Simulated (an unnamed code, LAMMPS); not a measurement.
# Liquid 54SiO2-18Na2O-14BaO-14ZnO (mol %) at 2500 K (76 atoms): cost and accuracy of settings, part 2 of 3

One fixed geometry of liquid 54SiO2-18Na2O-14BaO-14ZnO (mol %) at 2500 K (76 atoms) is solved on a ladder of settings. A setting counts as converged where the r.m.s. difference of forces stays under 1 % of the r.m.s. force.

unnamed code; Kohn-Sham DFT, PBE, PAW (set soft_2), plane waves.

The cell: 15 Si, 10 Na, 4 Ba, 4 Zn and 43 O. The network of bonds at the start is that of the classical potential that made the cell. Only the Γ point is sampled in the main run, in a cell whose shortest periodic width is 10 Å. The levels lack spin–orbit coupling.

So far. Step 3 (Plane-wave single point): The r.m.s. force component of 2.4 eV/Å and the pressure of 6.5 GPa set the scale for the differences below.

## 4. JTH PAW set (1440 eV)

The potentials are swapped, which tests an error that a higher cutoff doesn't remove. Both sets freeze the same number of core electrons. Besides, the cutoff goes from 420 to 1440 eV.

This step: Kohn-Sham DFT, PBE, PAW (jth set), plane waves (unnamed code).

Input file input.yaml:

```yaml
crystal:
  lattice:
    - [10.3383, 0.0, 0.0]
    - [0.0, 10.3383, 0.0]
    - [0.0, 0.0, 10.3383]
  atoms:
    [... the 76 atom lines of step 3 ...]
kpoints:
  mp_grid: { grid: [1, 1, 1] }
hamiltonian:
  xc: pbe
  pseudopotentials: { kind: paw, source: jth }
scf:
  occupations: { method: fixed }
output:
  forces: true
  stress: true
  populations: true
  dos:
    method: { smearing: { sigma: 0.15 } }
    de: 0.1
    projected: { site_lists: { Ba: [Ba], Na: [Na], O: [O], Si: [Si], Zn: [Zn] } }
  eigenvalues: true
```

Command:

```console
$ dft run input.yaml --threads 4 --pin off --max-ram 8192MiB --backend cpu --events-out ev --progress --plain --runs-dir out
```

Numbers of over 12 decimals in the logs are rounded to 6 here.

What it wrote:

```text
Warning: <dir> the checks of this Si dataset prove no rule for summing its radial tables, as where they were carried onto another mesh than they were made on, and Gregory's rule is taken, under which a leading mesh point left out moves its sums only by what lay on the interval it spanned. [...]
Warning: <dir> the checks of this Na dataset prove no rule for summing its radial tables, as where they were carried onto another mesh than they were made on, and Gregory's rule is taken, under which a leading mesh point left out moves its sums only by what lay on the interval it spanned. [...]
Warning: <dir> the checks of this Ba dataset prove no rule for summing its radial tables, as where they were carried onto another mesh than they were made on, and Gregory's rule is taken, under which a leading mesh point left out moves its sums only by what lay on the interval it spanned. [...]
Warning: <dir> the checks of this Zn dataset prove no rule for summing its radial tables, as where they were carried onto another mesh than they were made on, and Gregory's rule is taken, under which a leading mesh point left out moves its sums only by what lay on the interval it spanned. [...]
Warning: <dir> the checks of this O dataset prove no rule for summing its radial tables, as where they were carried onto another mesh than they were made on, and Gregory's rule is taken, under which a leading mesh point left out moves its sums only by what lay on the interval it spanned. [...]
Zn: the atomic-orbital manifold (DFT+U, Löwdin projections, local orbitals and cRPA, Wannier's trial orbitals, embedding regions) does not hold these wavefunctions of the record as the file stores them: 0S (norm 16.808163, read as unbound), 0P (norm 5.918536, [...]
[...]
Crystal: 76 atoms, lattice volume = 1104.962 Å³
Basis set: ecut = 1440 eV, 137059 PW (Γ), exchange–correlation on 320×320×320 points (8 copies of the dense FFT grid, shifted against one another)
Bands: 324, of which v1, the nominal top of the filled ones, is band 248 counted from 1 (247 counted from 0)
Symmetry: 1 space group operations
[...]
k-points: 1
[...]
SCF iter   1: F=—  HF=-85901.844472 eV  |F-HF|=—  |Δ(HF+E_count)|=         —  Δρ=9.36e-2  dr2=1.41e2  ethr=3.10e-3  ⟨swp⟩=6.0  Hψ=1631  notcnv=0  defer=74
[...]
SCF iter  14: F=—  HF=-85861.339543 eV  |F-HF|=—  |Δ(HF+E_count)|=   6.96e-7  Δρ=3.15e-6  dr2=1.39e-7  ethr=3.07e-10  ⟨swp⟩=4.0  Hψ=736  notcnv=0  defer=74
SCF iter  15: F=-85861.339543 eV  HF=-85861.339543 eV  |F-HF|=3.73e-8  |Δ(HF+E_count)|=   1.63e-7  Δρ=2.69e-6  dr2=7.89e-8  ethr=2.02e-11  ⟨swp⟩=50.0  Hψ=3824  notcnv=0
SCF 1 converged in 15 iterations: F = -85861.339543 eV  dr2 = 7.89e-8
[...]
SCF converged after 15 iterations
Free energy (F): -85861.339543 eV
[...]
Internal energy: -85861.339543 eV  (E = F + TS)
E sigma→0 (E₀):  -85861.339543 eV
Fermi energy:    5.585930 eV
[...]
Σ components = -85861.339543   (vs F -85861.339543, Δ=0.00e0)
--- Forces (eV/Å), atoms counted from 1 ---
  atom   1  Si     4.22478560     1.00562323     0.24107818
  atom   2  Si     0.95749154    -3.37282172    -2.09447986
  atom   3  Si     2.39386313    -1.87028830    -4.61932031
  atom   4  Si    -1.20905065     2.53567353    -1.44669415
[...]
atom  76  O      1.72825772     0.58633716     2.35863350
  max |Σ_I F_I| component: 1.07e-4 eV/Å
--- Stress (GPa, compression-positive) ---
        6.125950       0.800210       2.383648
        0.800210       5.672684      -2.172304
        2.383648      -2.172304       6.271332
  P = ⅓ Tr σ = 6.0233 GPa (60.233 kbar)
--- Band table (eV) ---
[...]
--- Löwdin populations: 76 sites ---
  site symbol       q [e]
     0     Si      2.2898
     1     Si      2.2810
     2     Si      2.2767
[...]
75      O      6.7437
  spilling = 0.007886 (of n_electrons = 496.000000)
```

Run time: 1.8 min. Hardware: 4 threads of Arm Neoverse V2, shared host; peak memory 7.5 GiB.

The program notes that it cut back its work space to fit the memory limit. Further notices: radial quadrature taken.

Keys that differ from the reference: hamiltonian.pseudopotentials.kind = "paw" and hamiltonian.pseudopotentials.source = "jth".

Forces differ from the reference by 112 meV/Å r.m.s., 4.7 % of their size; the pressure by -0.50 GPa. It took 1.8 min and 15 cycles; the reference's time can't be set against it, since the two runs asked for unlike analyses.

## 5. K-mesh 2×2×2

A denser mesh tests the sampling of the Brillouin zone.

This step: Kohn-Sham DFT, PBE, PAW (set soft_2), plane waves (unnamed code).

input.yaml, the sections that differ from step 4:

```yaml
kpoints:
  mp_grid: { grid: [2, 2, 2] }
hamiltonian:
  xc: pbe
output:
  forces: true
  stress: true
  populations: intrinsic
  dos:
    method: { smearing: { sigma: 0.1 } }
    de: 0.1
    projected: { site_lists: { Ba: [Ba], Na: [Na], O: [O], Si: [Si], Zn: [Zn] } }
  eigenvalues: true
# crystal, scf: as in step 4
```

What it wrote:

```text
[...]
Crystal: 76 atoms, lattice volume = 1104.962 Å³
Basis set: ecut = 420 eV, 21631 PW (Γ), exchange–correlation on 144×144×144 points (8 copies of the dense FFT grid, shifted against one another)
Bands: 324, of which v1, the nominal top of the filled ones, is band 248 counted from 1 (247 counted from 0)
Symmetry: 1 space group operations
[...]
k-points: 8
[...]
SCF iter   1: F=—  HF=-85928.318032 eV  |F-HF|=—  |Δ(HF+E_count)|=         —  Δρ=3.11e-3  dr2=1.58e-1  ethr=1.77e-3  ⟨swp⟩=4.0  Hψ=9612  notcnv=0  defer=584
[...]
SCF iter  10: F=—  HF=-85928.291799 eV  |F-HF|=—  |Δ(HF+E_count)|=   3.95e-7  Δρ=3.44e-6  dr2=1.50e-7  ethr=1.38e-10  ⟨swp⟩=2.0  Hψ=3417  notcnv=0  defer=576
SCF iter  11: F=-85928.291800 eV  HF=-85928.291800 eV  |F-HF|=1.04e-8  |Δ(HF+E_count)|=   1.12e-7  Δρ=1.99e-6  dr2=4.64e-8  ethr=2.02e-11  ⟨swp⟩=19.5  Hψ=19065  notcnv=0
SCF 1 converged in 11 iterations: F = -85928.291800 eV  dr2 = 4.64e-8
[...]
SCF converged after 11 iterations
Free energy (F): -85928.291800 eV
[...]
Internal energy: -85928.291800 eV  (E = F + TS)
E sigma→0 (E₀):  -85928.291800 eV
Fermi energy:    5.439189 eV
[...]
Σ components = -85928.291800   (vs F -85928.291800, Δ=0.00e0)
--- Forces (eV/Å), atoms counted from 1 ---
  atom   1  Si     4.28943425     0.91379187     0.35132129
  atom   2  Si     0.96118820    -3.49798102    -2.04155425
  atom   3  Si     2.38996732    -1.91619861    -4.60511302
  atom   4  Si    -1.31800694     2.60855505    -1.52315188
[...]
atom  76  O      1.82799539     0.58797539     2.55982663
  max |Σ_I F_I| component: 9.14e-5 eV/Å
--- Stress (GPa, compression-positive) ---
        6.674327       0.714378       2.374760
        0.714377       6.162912      -2.173657
        2.374761      -2.173659       6.791115
  P = ⅓ Tr σ = 6.5428 GPa (65.428 kbar)
--- Band table (eV; the first three rows and the last of 8) ---
[...]
--- intrinsic populations: 76 sites ---
  site symbol       q [e]
     0     Si      2.4067
     1     Si      2.3933
     2     Si      2.3961
[...]
75      O      6.9715
  spilling = 0.000000 (of n_electrons = 496.000000)
```

Elapsed: 1.9 min, on 4 threads; peak memory 6.7 GiB.

Forces differ from the reference by 9.9 meV/Å r.m.s., 0.41 % of their size, within a tolerance of 1 %; the energy by -1.7 meV/atom and the gap by +0.033 eV. It took 1.9 min and 11 cycles; the reference's time can't be set against it, since the two runs asked for unlike analyses.

## 6. Cutoff 200 eV

A lower cutoff means fewer plane waves; the question is what that does to the forces. It goes from 420 to 200 eV.

input.yaml, the sections that differ from step 5:

```yaml
kpoints:
  mp_grid: { grid: [1, 1, 1] }
output:
  forces: true
  stress: true
  populations: true
  dos:
    method: { smearing: { sigma: 0.1 } }
    de: 0.1
    projected: { site_lists: { Ba: [Ba], Na: [Na], O: [O], Si: [Si], Zn: [Zn] } }
  eigenvalues: true
basis:
  ecutwfc: "200 eV"
# crystal, hamiltonian, scf: as in step 5
```

What it wrote:

```text
Warning: basis.ecutwfc = 200 eV is below the records' recommended 420 eV, and the density's cutoff is lower with it unless basis.ecutrho_ratio is high enough to keep the records' density cutoff: compare with a run at a higher cutoff
[...]
Crystal: 76 atoms, lattice volume = 1104.962 Å³
Basis set: ecut = 200 eV, 7123 PW (Γ), exchange–correlation on 96×96×96 points (8 copies of the dense FFT grid, shifted against one another)
Bands: 324, of which v1, the nominal top of the filled ones, is band 248 counted from 1 (247 counted from 0)
Symmetry: 1 space group operations
[...]
k-points: 1
[...]
SCF iter   1: F=—  HF=-85623.308061 eV  |F-HF|=—  |Δ(HF+E_count)|=         —  Δρ=1.26e-1  dr2=7.43e1  ethr=1.77e-3  ⟨swp⟩=5.0  Hψ=1167  notcnv=0  defer=72
[...]
SCF iter  12: F=-85593.665706 eV  HF=-85593.665706 eV  |F-HF|=1.59e-8  |Δ(HF+E_count)|=   5.30e-8  Δρ=2.76e-6  dr2=8.24e-8  ethr=2.02e-11  ⟨swp⟩=13.0  Hψ=1908  notcnv=0
SCF 1 converged in 12 iterations: F = -85593.665706 eV  dr2 = 8.24e-8
[...]
SCF converged after 12 iterations
Free energy (F): -85593.665706 eV
[...]
Internal energy: -85593.665706 eV  (E = F + TS)
E sigma→0 (E₀):  -85593.665706 eV
Fermi energy:    5.498714 eV
[...]
--- Forces (eV/Å), atoms counted from 1 ---
  atom   1  Si     3.68617617     0.97476040     0.46361291
  atom   2  Si     1.03669333    -3.05084441    -1.88493972
  atom   3  Si     2.31040587    -1.84343650    -4.14950782
  atom   4  Si    -0.86805349     2.58378572    -1.09924431
  atom   5  Si    -0.21943503     1.60539262    -4.95043725
  atom   6  Si     0.15773685    -1.56904463    -1.04843218
  atom   7  Si    -3.40242692    -0.17314458    -2.18424334
  atom   8  Si     0.85059672    -2.38687859    -0.80938061
  atom   9  Si    -4.19667486    -2.69175465     7.14035413
  atom  10  Si    -1.07544751    -6.68455012     1.45536061
  atom  11  Si    -3.60637916    -1.33691700     1.93589161
  atom  12  Si    -6.08014444     1.11708887     2.11896222
  atom  13  Si    -0.20991599     1.20091476     5.48154903
  atom  14  Si    -3.30837086     1.35297900     1.53678038
[...]
atom  75  O     -0.80557694    -0.61178936     0.10999603
  atom  76  O      2.01956798     0.44871056     2.12854728
  max |Σ_I F_I| component: 4.37e-3 eV/Å
--- Stress (GPa, compression-positive) ---
        8.117233       0.293877       1.952651
        0.293879       8.400987      -1.583180
        1.952652      -1.583181       8.959065
  P = ⅓ Tr σ = 8.4924 GPa (84.924 kbar)
--- Band table (eV) ---
[...]
--- Löwdin populations: 76 sites ---
  site symbol       q [e]
     0     Si      2.3232
     1     Si      2.3188
     2     Si      2.3053
[...]
75      O      6.9110
  spilling = 0.009489 (of n_electrons = 496.000000)
```

The job ended after 6.5 s (4 threads; peak memory 0.67 GiB).

The program notes that the cutoff lies under the one recommended for these potentials.

Forces differ from the reference by 485 meV/Å r.m.s., 20 % of their size, far over a tolerance of 1 %; the energy by +4401 meV/atom, the pressure by +2.0 GPa and the gap by -0.097 eV. The setting is coarser than the default on purpose.

## 7. Dispersion D3(BJ)+ATM

Semilocal functionals miss long-range dispersion, so a term for it is added. Such a term doesn't depend on the density, so the levels stay.

This step: Kohn-Sham DFT, PBE+D3(BJ) with three-body term, PAW (set soft_2), plane waves (unnamed code).

input.yaml, the sections that differ from step 6:

```yaml
hamiltonian:
  xc: pbe
  dispersion: d3bjatm
output:
  forces: true
  stress: true
  populations: true
  dos:
    method: { smearing: { sigma: 0.15 } }
    de: 0.1
    projected: { site_lists: { Ba: [Ba], Na: [Na], O: [O], Si: [Si], Zn: [Zn] } }
  eigenvalues: true
# crystal, kpoints, scf: as in step 6
# basis: removed
```

What it wrote:

```text
[...]
Crystal: 76 atoms, lattice volume = 1104.962 Å³
Basis set: ecut = 420 eV, 21631 PW (Γ), exchange–correlation on 144×144×144 points (8 copies of the dense FFT grid, shifted against one another)
Bands: 324, of which v1, the nominal top of the filled ones, is band 248 counted from 1 (247 counted from 0)
Symmetry: 1 space group operations
[...]
k-points: 1
[...]
SCF iter   1: F=—  HF=-85940.224510 eV  |F-HF|=—  |Δ(HF+E_count)|=         —  Δρ=3.18e-3  dr2=1.71e-1  ethr=1.77e-3  ⟨swp⟩=4.0  Hψ=1201  notcnv=0  defer=74
[...]
SCF iter  10: F=—  HF=-85940.194748 eV  |F-HF|=—  |Δ(HF+E_count)|=   4.68e-7  Δρ=3.86e-6  dr2=1.82e-7  ethr=1.43e-10  ⟨swp⟩=2.0  Hψ=427  notcnv=0  defer=72
SCF iter  11: F=-85940.194748 eV  HF=-85940.194748 eV  |F-HF|=1.13e-8  |Δ(HF+E_count)|=   1.09e-7  Δρ=2.03e-6  dr2=4.81e-8  ethr=2.02e-11  ⟨swp⟩=19.0  Hψ=2224  notcnv=0
SCF 1 converged in 11 iterations: F = -85940.194748 eV  dr2 = 4.81e-8
[...]
SCF converged after 11 iterations
Free energy (F): -85940.194748 eV
[...]
Internal energy: -85940.194748 eV  (E = F + TS)
E sigma→0 (E₀):  -85940.194748 eV
Fermi energy:    5.467860 eV
[...]
Σ components = -85940.194748   (vs F -85940.194748, Δ=0.00e0)
--- Forces (eV/Å), atoms counted from 1 ---
  atom   1  Si     4.26915561     0.90645571     0.34187145
  atom   2  Si     0.95952898    -3.51548469    -2.05873777
  atom   3  Si     2.42232808    -1.93511441    -4.63778731
  atom   4  Si    -1.32434437     2.61800763    -1.53945073
[...]
atom  76  O      1.82557537     0.58852423     2.53768726
  max |Σ_I F_I| component: 9.14e-5 eV/Å
--- Stress (GPa, compression-positive) ---
        4.955129       0.722407       2.366829
        0.722407       4.485617      -2.181945
        2.366830      -2.181946       5.110930
  P = ⅓ Tr σ = 4.8506 GPa (48.506 kbar)
--- Band table (eV) ---
[...]
--- Löwdin populations: 76 sites ---
  site symbol       q [e]
     0     Si      2.3912
     1     Si      2.3777
     2     Si      2.3791
[...]
75      O      6.8501
  spilling = 0.011204 (of n_electrons = 496.000000)
```

It took 14 s on 4 threads; peak memory 1.4 GiB.

Forces differ from the reference by 8.9 meV/Å r.m.s., 0.37 % of their size; the pressure by -1.7 GPa.

## 8. Support functions low

With localised support functions most steps grow linearly with size, though the diagonalisation grows faster unless the density matrix is cut; this run measures error and cost at this size.

This step: Kohn-Sham DFT, PBE, PAW (set soft_2), localised support functions (low) (unnamed code).

input.yaml, the sections that differ from step 7:

```yaml
hamiltonian:
  xc: pbe
scf:
  occupations: { method: fixed }
  eigensolver: { kind: { support_functions: { accuracy: low } } }
  max_iter: 150
output:
  forces: true
  stress: true
  populations: true
  dos:
    method: { smearing: { sigma: 0.08 } }
    de: 0.1
    projected: { site_lists: { Ba: [Ba], Na: [Na], O: [O], Si: [Si], Zn: [Zn] } }
  eigenvalues: true
# crystal, kpoints: as in step 7
```

What it wrote:

```text
Warning: scf.eigensolver.kind.support_functions: disabling space-group detection — the functions' gradient is summed over unrotated k-points, so no spatial operation reduces the k-mesh or symmetrises the density; time reversal is kept, so that k and −k are solved as one point where they differ and the mesh holds both, and exact exchange and, on two spinor components, a DFT+U term hold to it where the run has them: [...]
settings of this run that can trade accuracy for cost: scf.eigensolver.kind.support_functions; scf.eigensolver.kind.support_functions.accuracy: low [...]
[...]
Crystal: 76 atoms, lattice volume = 1104.962 Å³
Basis set: ecut = 420 eV, 21631 PW (Γ), exchange–correlation on 150×150×150 points (8 copies of the dense FFT grid, shifted against one another)
Bands: 298, of which v1, the nominal top of the filled ones, is band 248 counted from 1 (247 counted from 0)
Symmetry: 1 space group operations
k-points: 1
[...]
SCF iter   1: F=—  HF=-85926.711831 eV  |F-HF|=—  |Δ(HF+E_count)|=         —  Δρ=1.04e-1  dr2=1.51e2  ethr=1.00e-1
[...]
SCF iter  16: F=—  HF=-85928.474914 eV  |F-HF|=—  |Δ(HF+E_count)|=   2.00e-3  Δρ=3.76e-5  dr2=1.62e-5  ethr=1.36e-8  κ⁻¹=3.3e-4(r=7)
SCF iter  17: F=-85928.476566 eV  HF=-85928.476582 eV  |F-HF|=1.53e-5  |Δ(HF+E_count)|=   1.67e-3  Δρ=2.93e-5  dr2=7.65e-6  ethr=3.27e-9
SCF 1 converged in 17 iterations: F = -85928.502426 eV  dr2 = 7.65e-6
[...]
output.dos: on the support functions the solved levels are converged up to 5.410 eV from the Fermi level, so that the curves end at 4.882 eV, below the run's highest bands: a larger scf.n_extra_bands or scf.max_iter (beside forces or a stress its default or more) can extend them
SCF converged after 17 iterations
Stability not checked: this state was not tested for a lower state beside it, because the mixer in use, unlike msr1, does not test its closes by its own steps (another_mixer; see scf.mixing.algorithm and scf.lower_state_search)
Free energy (F): -85928.502426 eV
[...]
Internal energy: -85928.502426 eV  (E = F + TS)
E sigma→0 (E₀):  -85928.502426 eV
Fermi energy:    5.467917 eV
[...]
Σ components = -85928.502426   (vs F -85928.502426, Δ=0.00e0)
--- Forces (eV/Å), atoms counted from 1 ---
  atom   1  Si     4.29316283     0.90918956     0.33990460
  atom   2  Si     0.96125307    -3.49659104    -2.05014231
  atom   3  Si     2.43255551    -1.94472135    -4.62230681
  atom   4  Si    -1.31343114     2.61237659    -1.51925799
[...]
atom  76  O      1.83532461     0.58382300     2.54309445
  max |Σ_I F_I| component: 1.71e-3 eV/Å
--- Stress (GPa, compression-positive) ---
        6.644379       0.714191       2.375722
        0.714190       6.148240      -2.183328
        2.375724      -2.183328       6.793166
  P = ⅓ Tr σ = 6.5286 GPa (65.286 kbar)
--- Band table (eV) ---
[...]
--- Löwdin populations: 76 sites ---
  site symbol       q [e]
     0     Si      2.3917
     1     Si      2.3783
     2     Si      2.3796
[...]
75      O      6.8495
  spilling = 0.011231 (of n_electrons = 496.000000)
[...]
```

Elapsed: 3 min, on 4 threads; peak memory 2.8 GiB.

The program notes that the band table was not solved further than the SCF left it and it switched symmetry off.

Keys that differ from the reference: support_functions.accuracy = "low" and scf.max_iter = 150.

Forces differ from the reference by 1.00 meV/Å r.m.s., 0.042 % of their size, well within a tolerance of 1 %; the energy by -4.5 meV/atom. It took 3 min and 17 cycles; the reference's time can't be set against it, since the two runs asked for unlike analyses.

(Part 2 of 3 ends here.)

[Logs are printed without paths, hosts, clocks, repeated set-up lines and the standing remarks that a program may print on its own settings, such as how far it seeks lower states.]

[Hosts, paths, dates, database ids (printed as entryN), source tags and the programs' standing remarks are cut or masked in the printed files.]
